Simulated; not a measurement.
# Stack of 2H-ZrCl2 under alpha-Al2S3 ferroelectric layer, unshifted in a perpendicular field

What dipole does a perpendicular field induce in the stack of 2H-ZrCl2 under alpha-Al2S3 ferroelectric layer, unshifted, and does the gap follow? A positive field points along +c.

Main program and level: unnamed code; plane-wave DFT, PBE-D3(BJ), built-in PAW, in the first sound run; inputs show where later runs differ.

**1. Set-up**

The cell holds 8 atoms: 2 Cl, 1 Zr, 3 S and 2 Al. Its edges and angles: a = 3.575 Å, b = 3.575 Å, c = 56.624 Å, α = 90.0°, β = 90.0°, γ = 120.0°. Regions: layer 1: 2H-ZrCl2, 3 atoms (2 Cl and 1 Zr); layer 2: alpha-Al2S3 ferroelectric layer, 5 atoms (3 S and 2 Al). Vacuum lies along c.

**2. Relaxing the slab**

The starting cell is a guess, so the in-plane lattice and the atoms are relaxed first, with the slab cut off from its images along the normal.

input.yaml

```yaml
crystal:
  lattice:
    - [3.57535, 0.0, 0.0]
    - [-1.787675, 3.0963439274, 0.0]
    - [0.0, 0.0, 56.6244369359]
  atoms:
    - { symbol: Cl, position: [0.3333333333, 0.6666666667, 0.3867588127] }
    - { symbol: Zr, position: [0.0, 0.0, 0.4177388423] }
    - { symbol: Cl, position: [0.3333333333, 0.6666666667, 0.4487188718] }
    - { symbol: S, position: [0.0, 0.0, 0.5025825421] }
    - { symbol: Al, position: [0.3333333333, 0.6666666667, 0.5232409737] }
    - { symbol: S, position: [0.3333333333, 0.6666666667, 0.5631530704] }
    - { symbol: Al, position: [0.6666666667, 0.3333333333, 0.5911659126] }
    - { symbol: S, position: [0.0, 0.0, 0.6132411873] }
  periodic: [true, true, false]
kpoints:
  mp_grid: { grid: [12, 12, 1] }
hamiltonian:
  xc: pbe
  dispersion: d3bj
scf:
  occupations: { method: fermi_dirac, width: 0.05 }
  convergence: { dr2_threshold: 1.0e-09 }
relax:
  f_tol: 0.004
  max_steps: 90
  cell: {}
output:
  write_potential: true
  write_density: true
  volumetric_format: npy
```

Run with:

```bash
$ dft run input.yaml --threads 4 --pin off --max-ram 6144MiB --backend cpu --events-out ev --progress --plain --runs-dir out
```

Numbers of over 12 decimals in the logs are rounded to 6 here.

The program printed:

```text
Warning: relax.cell: scf.convergence.dr2_threshold = 1e-9 eV is looser than the 1.53564150553e-10 eV advised for a relaxation that steers and ends on the stress (1e-10 eV for each atom of the cell: 8, times the square of relax.cell.stress_2d_tol = 0.05 N/m over 22.8 Å (the atoms' height at the walk's start and 5 Å past either face), 2.191e-2 GPa, over a crystal's default 0.05). What an SCF threshold leaves in a stress goes as its square root, and in the free energy as the threshold itself, and one threshold admits the most on a small cell: [figures from the program's tests cut] Set scf.convergence.dr2_threshold to 1.53564150553e-10 eV or tighter. [rest of the remark cut]
Engine: dft, aarch64-unknown-linux-gnu
Pseudopotentials: kind: paw
Pseudopotential: Cl, paw, valence charge 7, recommended cutoff 420 eV (normal), Cl.paw
Pseudopotential: Zr, paw, valence charge 12, recommended cutoff 420 eV (normal), Zr.paw
Pseudopotential: S, paw, valence charge 6, recommended cutoff 420 eV (normal), S.paw
Pseudopotential: Al, paw, valence charge 3, recommended cutoff 420 eV (normal), Al.paw
Functional definition: PBE
  parameter kappa = 0.804
  parameter beta = 0.066725
  exchange = pbe_x(kappa = kappa, mu = beta*pi^2/3)
  correlation = pbe_c(beta = beta)
Crystal: 8 atoms, lattice volume = 626.862 Å³
Basis set: ecut = 420 eV, 12051 PW (Γ), exchange–correlation on 48×48×768 points (8 copies of the dense FFT grid, shifted against one another)
Bands: 33, of which v1, the nominal top of the filled ones, is band 25 counted from 1 (24 counted from 0)
Symmetry: 6 space group operations
Space group: P3m1 (ITA 156), of the structure as read, at distance tolerance 8.6e-5 Å
k-points: 19 of 144 (time reversal used)
Non-local potential: Cl, projectors of the file, l = 0: 2, l = 1: 2, l = 2: 2
Non-local potential: Zr, projectors of the file, l = 0: 3, l = 1: 2, l = 2: 2, l = 3: 2
Non-local potential: S, projectors of the file, l = 0: 2, l = 1: 2, l = 2: 2
Non-local potential: Al, projectors of the file, l = 0: 2, l = 1: 2, l = 2: 1
PAW form: soft (Blöchl's): semilocal exchange-correlation on the pseudo side does not see the compensation charge
PAW one-centre angular grid: Cl, 110 points (default); XC on 64 Gauss nodes
PAW one-centre angular grid: Zr, 590 points (default); XC on 64 Gauss nodes
PAW one-centre angular grid: S, 110 points (default); XC on 64 Gauss nodes
PAW one-centre angular grid: Al, 110 points (default); XC on 64 Gauss nodes
Initial density: superposition of atomic densities (neutral atoms: chi_scale 0, normalization atom), corrected by the library's trained network
Initial wavefunctions: pseudopotential atomic-orbital guess
Functional: x = pbe(κ = 0.804, μ = 0.219515), c = pbe(β = 0.066725)
SCF iter   1: F=—  HF=-10135.811154 eV  |F-HF|=—  |Δ(HF+E_count)|=         —  Δρ=1.82e-3  dr2=1.87e-1  ethr=1.77e-3  ⟨swp⟩=17.7  Hψ=5409  notcnv=0
preconditioner: auto → Resta (q_TF=auto, 1.790 Å⁻¹)  ε∞=2.1  [insulator: Δε(μ)=0.772 eV  Ē_g=9.099 eV  σ=0.050 eV  W_gap=1.00  n_scr=32 (ndim 8)  ℏωp=9.6 eV  f_vac=0.707  D(μ)=0.00/eV (n_scr^D=0)  ε∞_Penn≈2.1  vacuum switching on, ρ_ref=6.0e-3 e/Å³]
SCF iter   2: F=—  HF=-10135.816390 eV  |F-HF|=—  |Δ(HF+E_count)|=   5.24e-3  Δρ=1.92e-3  dr2=2.63e-1  ethr=3.73e-4  ⟨swp⟩=4.4  Hψ=1322  notcnv=0  defer=25
SCF iter   3: F=—  HF=-10135.790495 eV  |F-HF|=—  |Δ(HF+E_count)|=   2.59e-2  Δρ=6.44e-4  dr2=2.88e-3  ethr=3.73e-4  ⟨swp⟩=3.2  Hψ=968  notcnv=0  defer=22
SCF iter   4: F=—  HF=-10135.791304 eV  |F-HF|=—  |Δ(HF+E_count)|=   8.09e-4  Δρ=2.93e-4  dr2=5.21e-4  ethr=5.76e-6  ⟨swp⟩=3.7  Hψ=1555  notcnv=0  defer=22
SCF iter   5: F=—  HF=-10135.791753 eV  |F-HF|=—  |Δ(HF+E_count)|=   4.49e-4  Δρ=9.10e-5  dr2=7.71e-5  ethr=1.04e-6  ⟨swp⟩=3.0  Hψ=1140  notcnv=0  defer=22
SCF iter   6: F=—  HF=-10135.791708 eV  |F-HF|=—  |Δ(HF+E_count)|=   4.46e-5  Δρ=2.89e-5  dr2=1.93e-5  ethr=1.54e-7  ⟨swp⟩=3.2  Hψ=1291  notcnv=0  defer=22
SCF iter   7: F=—  HF=-10135.791704 eV  |F-HF|=—  |Δ(HF+E_count)|=   4.45e-6  Δρ=1.03e-5  dr2=1.76e-6  ethr=3.87e-8  ⟨swp⟩=3.2  Hψ=1123  notcnv=0  defer=22
SCF iter   8: F=—  HF=-10135.791884 eV  |F-HF|=—  |Δ(HF+E_count)|=   1.80e-4  Δρ=4.22e-6  dr2=9.98e-8  ethr=3.52e-9  ⟨swp⟩=2.9  Hψ=1062  notcnv=0  defer=22
SCF iter   9: F=—  HF=-10135.791884 eV  |F-HF|=—  |Δ(HF+E_count)|=   3.28e-7  Δρ=8.50e-7  dr2=7.38e-9  ethr=2.00e-10  ⟨swp⟩=3.2  Hψ=1326  notcnv=0  defer=22
SCF iter  10: F=—  HF=-10135.791884 eV  |F-HF|=—  |Δ(HF+E_count)|=   4.31e-9  Δρ=3.41e-7  dr2=1.06e-9  ethr=2.00e-12  ⟨swp⟩=12.7  Hψ=5307  notcnv=0
SCF iter  11: F=-10135.791884 eV  HF=-10135.791884 eV  |F-HF|=3.95e-10  |Δ(HF+E_count)|=   1.58e-9  Δρ=1.05e-7  dr2=1.55e-10  ethr=2.00e-12  ⟨swp⟩=10.2  Hψ=4045  notcnv=0
SCF 1 converged in 11 iterations: F = -10135.791884 eV  dr2 = 1.55e-10
  greatest PAW one-centre occupation: 0.995 electrons in one spin orbital (limit 2), on the Zr atom at site 1 (counted from 0), in its partial waves of l = 0
relax step   1: F+E_penalty+E_count = -10135.79188417 eV  Δ(F+E_penalty+E_count) = +0.000e0 eV  max|allowed force component| = 1.469e0 eV/Å  Δτ_max = 0.0000 Å  P = -10.097 N/m  Ω = 626.862 Å³  fix = [c, alpha, beta]  reactions: c +0.000 N/m  (11 SCF iters, accepted)
Crystal: 8 atoms, lattice volume = 612.884 Å³
Basis set: ecut = 420 eV, 11883 PW (Γ), exchange–correlation on 48×48×768 points (8 copies of the dense FFT grid, shifted against one another)
Initial density: handed on by an earlier stage of this run
Initial wavefunctions: those handed on with the density
iter 1 solved again at ethr=7.93e-4 eV; its pass at ethr=3.10e-3 eV (dr2=3.96e-1 eV) is discarded
SCF iter   1: F=—  HF=-10136.268005 eV  |F-HF|=—  |Δ(HF+E_count)|=         —  Δρ=5.90e-3  dr2=4.36e-1  ethr=7.93e-4  ⟨swp⟩=2.0  Hψ=5118  notcnv=0
eigensolver tolerance schedule calibrated: the retry pair's looser diagonalisation under-reported the residual by θ = 0.09 (0.15/decade); ethr = c·dr2/N_el runs at the constant in force after the calibration composes with the one it found (an armed cap, an earlier calibration), c = 4.2e-2
preconditioner: auto → Resta (q_TF=auto, 1.797 Å⁻¹)  ε∞=2.0  [insulator: Δε(μ)=1.099 eV  Ē_g=9.518 eV  σ=0.050 eV  W_gap=1.00  n_scr=32 (ndim 8)  ℏωp=9.7 eV  f_vac=0.715  D(μ)=0.00/eV (n_scr^D=0)  ε∞_Penn≈2.0  vacuum switching on, ρ_ref=6.6e-3 e/Å³]
SCF iter   2: F=—  HF=-10136.180567 eV  |F-HF|=—  |Δ(HF+E_count)|=   8.74e-2  Δρ=2.52e-3  dr2=5.20e-2  ethr=3.64e-4  ⟨swp⟩=4.2  Hψ=1327  notcnv=0  defer=1
[...]
SCF iter   5: F=—  HF=-10136.284890 eV  |F-HF|=—  |Δ(HF+E_count)|=   2.56e-5  Δρ=1.44e-4  dr2=1.08e-4  ethr=3.73e-6  ⟨swp⟩=2.8  Hψ=1193  notcnv=0  defer=20
SCF iter   6: F=—  HF=-10136.284901 eV  |F-HF|=—  |Δ(HF+E_count)|=   1.14e-5  Δρ=6.46e-5  dr2=2.42e-5  ethr=2.16e-7  ⟨swp⟩=3.1  Hψ=1284  notcnv=0  defer=20
SCF iter   7: F=—  HF=-10136.284761 eV  |F-HF|=—  |Δ(HF+E_count)|=   1.41e-4  Δρ=1.58e-5  dr2=1.61e-6  ethr=4.84e-8  ⟨swp⟩=3.3  Hψ=1252  notcnv=0  defer=20
SCF iter   8: F=—  HF=-10136.284940 eV  |F-HF|=—  |Δ(HF+E_count)|=   1.80e-4  Δρ=5.89e-6  dr2=2.66e-7  ethr=3.22e-9  ⟨swp⟩=3.0  Hψ=1248  notcnv=0  defer=20
SCF iter   9: F=—  HF=-10136.284940 eV  |F-HF|=—  |Δ(HF+E_count)|=   6.95e-8  Δρ=1.87e-6  dr2=4.56e-8  ethr=5.32e-10  ⟨swp⟩=2.9  Hψ=1250  notcnv=0  defer=20
SCF iter  10: F=—  HF=-10136.284940 eV  |F-HF|=—  |Δ(HF+E_count)|=   8.73e-9  Δρ=5.44e-7  dr2=1.87e-9  ethr=9.12e-11  ⟨swp⟩=2.8  Hψ=1127  notcnv=0  defer=20
SCF iter  11: F=-10136.284940 eV  HF=-10136.284940 eV  |F-HF|=2.75e-10  |Δ(HF+E_count)|=   2.90e-9  Δρ=2.10e-7  dr2=3.68e-10  ethr=2.00e-12  ⟨swp⟩=11.7  Hψ=5120  notcnv=0
SCF 3 converged in 11 iterations: F = -10136.284940 eV  dr2 = 3.68e-10
relax step   3: F+E_penalty+E_count = -10136.28494047 eV  Δ(F+E_penalty+E_count) = -1.154e-1 eV  max|allowed force component| = 7.616e-2 eV/Å  Δτ_max = 0.1932 Å  P = -0.205 N/m  Ω = 596.503 Å³  energy of the carried Pulay correction = +7.820e-4 eV  fix = [c, alpha, beta]  reactions: c -0.000 N/m  (11 SCF iters, accepted)
[...]
relax step   4: F+E_penalty+E_count = -10136.28607969 eV  Δ(F+E_penalty+E_count) = -1.139e-3 eV  max|allowed force component| = 1.955e-2 eV/Å  Δτ_max = 0.0831 Å  P = +0.157 N/m  Ω = 595.637 Å³  energy of the carried Pulay correction = +8.049e-4 eV  fix = [c, alpha, beta]  reactions: c +0.000 N/m  (11 SCF iters, accepted)
[...]
relax step   5: F+E_penalty+E_count = -10136.28650130 eV  Δ(F+E_penalty+E_count) = -4.216e-4 eV  max|allowed force component| = 7.256e-3 eV/Å  Δτ_max = 0.0309 Å  P = +0.021 N/m  Ω = 596.191 Å³  energy of the carried Pulay correction = +7.903e-4 eV  fix = [c, alpha, beta]  reactions: c +0.000 N/m  (10 SCF iters, accepted)
[...]
relax step   6: F+E_penalty+E_count = -10136.28651062 eV  Δ(F+E_penalty+E_count) = -9.324e-6 eV  max|allowed force component| = 2.278e-3 eV/Å  Δτ_max = 0.0040 Å  P = -0.002 N/m  Ω = 596.292 Å³  energy of the carried Pulay correction = +7.876e-4 eV  fix = [c, alpha, beta]  reactions: c -0.000 N/m  (8 SCF iters, accepted)
Initial wavefunctions: pseudopotential atomic-orbital guess (no wavefunctions were taken with the density)
iter 1 solved again at ethr=1.81e-7 eV; its pass at ethr=3.10e-3 eV (dr2=9.06e-5 eV) is discarded
SCF iter   1: F=—  HF=-10136.285822 eV  |F-HF|=—  |Δ(HF+E_count)|=         —  Δρ=1.44e-5  dr2=1.71e-7  ethr=1.81e-7  ⟨swp⟩=6.2  Hψ=8451  notcnv=0
preconditioner: auto → Resta (q_TF=auto, 1.805 Å⁻¹)  ε∞=2.0  [insulator: Δε(μ)=1.151 eV  Ē_g=9.624 eV  σ=0.050 eV  W_gap=1.00  n_scr=32 (ndim 8)  ℏωp=9.9 eV  f_vac=0.716  D(μ)=0.00/eV (n_scr^D=0)  ε∞_Penn≈2.0  vacuum switching on, ρ_ref=6.7e-3 e/Å³]
SCF iter   2: F=—  HF=-10136.285865 eV  |F-HF|=—  |Δ(HF+E_count)|=   4.30e-5  Δρ=7.40e-6  dr2=1.16e-7  ethr=3.42e-10  ⟨swp⟩=4.5  Hψ=1888  notcnv=0
SCF iter   3: F=—  HF=-10136.285865 eV  |F-HF|=—  |Δ(HF+E_count)|=   2.05e-7  Δρ=3.64e-6  dr2=1.37e-7  ethr=2.31e-10  ⟨swp⟩=2.4  Hψ=879  notcnv=0
SCF iter   4: F=—  HF=-10136.285865 eV  |F-HF|=—  |Δ(HF+E_count)|=   3.93e-8  Δρ=1.12e-6  dr2=2.80e-9  ethr=2.31e-10  ⟨swp⟩=3.1  Hψ=845  notcnv=0
SCF iter   5: F=-10136.285865 eV  HF=-10136.285865 eV  |F-HF|=2.93e-10  |Δ(HF+E_count)|=   6.96e-9  Δρ=3.00e-7  dr2=2.32e-10  ethr=2.00e-12  ⟨swp⟩=18.6  Hψ=6193  notcnv=0
SCF 7 converged in 5 iterations: F = -10136.285865 eV  dr2 = 2.32e-10
relax step   7: F+E_penalty+E_count = -10136.28586484 eV  Δ(F+E_penalty+E_count) = +6.458e-4 eV  max|allowed force component| = 2.267e-3 eV/Å  Δτ_max = 0.0000 Å  P = -0.010 N/m  Ω = 596.292 Å³  fix = [c, alpha, beta]  reactions: c -0.000 N/m  stress off target by 9.98e-3 N/m on what of the cell is left free  SCF on the basis re-selected at this cell (its energy is not comparable with the rows above)  (5 SCF iters)
basis re-selected at this cell: Δ(F+E_penalty+E_count) = +6.458e-4 eV, ΔP = -0.008 N/m vs the last step (what re-selecting the basis moved, of the pressure what is left beyond the Pulay correction that the steps carried, after the strain that the cell walked since its last selection, with what the two solves' SCF thresholds leave and, on support functions, any second-order correction that the steps lacked; it is no m [...]
SCF converged after 5 iterations
Free energy (F): -10136.285865 eV
Harris-Foulkes:  -10136.285865 eV  (|F-HF|=2.93e-10)
Internal energy: -10136.285864 eV  (E = F + TS)
E sigma→0 (E₀):  -10136.285864 eV
Entropy (-TS):   -0.000001 eV (-0.000 meV/atom)
Fermi energy:    -4.706731 eV
--- Per-component energies (eV) ---
  E_band       = -814.567571
  E_kinetic    = 1029.997480
  E_local      = -199758.951725  (includes V_loc(G=0)·N_el)
  E_nonlocal   = 241.801579
  E_hartree    = 99264.359900
  E_xc         = -750.261114
  E_vxc        = -760.045371  (∫ρ·V_xc dr)
  E_paw        = -7008.250002  (= ΣΔE_a)
  E_vpaw       = -96.091076  (= ΣTr[D̂ρ^β])
  E_aug_tail   = 0.000206  (compensation charges beyond the density's cutoff)
  E_ewald      = 96847.201304
  E_disp       = -2.183492  (pairwise vdW)
  E_smearing   = -0.000001  (= −TS)
  E_closure    = -0.000000  (closes the sum)
  Σ components = -10136.285865   (vs F -10136.285865, Δ=0.00e0)
--- Forces (eV/Å), atoms counted from 1 ---
  atom   1  Cl     0.00000000    -0.00000000    -0.00021613
  atom   2  Zr     0.00000000    -0.00000000     0.00037381
  atom   3  Cl     0.00000000    -0.00000000     0.00005214
  atom   4  S      0.00000000    -0.00000000     0.00226651
  atom   5  Al    -0.00000000     0.00000000    -0.00193646
  atom   6  S      0.00000000    -0.00000000    -0.00085586
  atom   7  Al     0.00000000    -0.00000000     0.00056247
  atom   8  S     -0.00000000     0.00000000    -0.00025171
  max |Σ_I F_I| component: 5.23e-6 eV/Å
--- 2D stress c σ (N/m, compression-positive) ---
       -0.009978       0.000000      -0.000000
        0.000000      -0.009978      -0.000000
       -0.000000      -0.000000      -0.000000
  P = ½ c Tr σ = -0.0100 N/m
--- Band table (eV; the first three rows and the last of 19) ---
  k-point 0: bands = [... 21 lower, -6.5096, -5.9073, -5.9073, -5.4232, -4.0011, -4.0011, -3.3491, -3.3491, ... 4 higher]
  k-point 1: bands = [... 21 lower, -6.6695, -6.2724, -5.9101, -5.4748, -4.0347, -3.9353, -3.3971, -3.2460, ... 4 higher]
  k-point 2: bands = [... 21 lower, -7.0130, -6.8155, -5.9881, -5.6600, -3.9805, -3.7238, -3.3973, -2.9851, ... 4 higher]
  k-point 18: bands = [... 21 lower, -8.8779, -8.0663, -6.4174, -5.2447, -3.6811, -3.4082, -2.6808, -2.4380, ... 4 higher]
  the weakly bound empty levels are not read free of the cell's end (no_gap_told)
--- Relaxed structure (6 steps of the walk, 6 accepted, 1 SCFs on fresh bases) ---
  F+E_penalty+E_count = -10136.28586484 eV   max|allowed force component| = 2.267e-3 eV/Å   (the final SCF, on the basis selected at the relaxed cell)
  cell:  # Å, volume = 596.2917 Å³
    - [3.487082, 0.0, 0]
    - [-1.743541, 3.019901, 0]
    - [0, 0, 56.6244369359]
  atoms:
    - { symbol: Cl, position: [0.333333, 0.666667, 0.390604] }
    - { symbol: Zr, position: [-9.251858538004445e-18, -2.0816681711721688e-17, 0.420159] }
    - { symbol: Cl, position: [0.333333, 0.666667, 0.449592] }
    - { symbol: S, position: [-9.251858538004444e-18, -2.0816681711721688e-17, 0.504399] }
    - { symbol: Al, position: [0.333333, 0.666667, 0.523302] }
    - { symbol: S, position: [0.333333, 0.666667, 0.561583] }
    - { symbol: Al, position: [0.666667, 0.333333, 0.588388] }
    - { symbol: S, position: [-9.251858538004442e-18, -2.0816681711721688e-17, 0.608574] }
```

It took 89 s on 4 threads of Arm Neoverse V1, shared host; peak memory 1 GiB.

The steps of the relaxation:

```csv
step,energy less that of the first step (eV),largest force component (eV/Å),volume (Å³)
1,0.0000,1.4685,626.86
2,-0.3777,0.8679,612.88
3,-0.4931,0.0762,596.50
4,-0.4942,0.0196,595.64
5,-0.4946,0.0073,596.19
6,-0.4946,0.0023,596.29
7*,-0.4940,0.0023,596.29
```

Relaxation steps marked * repeat the geometry before them on a plane-wave basis chosen anew for their cell, so energy and pressure can jump there.

Forces are held to the 6 operations that the run works with; a distortion that breaks them can't arise in this run.

```csv
cell as run,before,after,change
a (Å),3.575,3.487,-2.5 %
b (Å),3.575,3.487,-2.5 %
```

The atoms that moved most (Å, along periodic axes as changes of fractional coordinates times the final cell, across vacuum about the mean position):

```csv
atom,dx,dy,dz,length
S8,0.000,0.000,-0.264,0.264
Cl1,0.000,0.000,0.218,0.218
Al7,0.000,0.000,-0.157,0.157
Zr2,0.000,0.000,0.137,0.137
S4,0.000,0.000,0.103,0.103
S6,0.000,0.000,-0.089,0.089
Cl3,0.000,0.000,0.049,0.049
```

The lattice constant a goes from 3.575 to 3.487 Å.

(Continued in part 2 of 4.)

[Logs are printed without paths, hosts, clocks, repeated set-up lines and the standing remarks that a program may print on its own settings, such as how far it seeks lower states.]

[Hosts, paths, dates, database ids (printed as entryN), source tags and the programs' standing remarks are cut or masked in the printed files.]

[Maps of the electrostatic potential energy from the program leave out the sawtooth potential of an applied field or a dipole correction, so their vacuum need not be flat; planar profiles and work functions include it.]
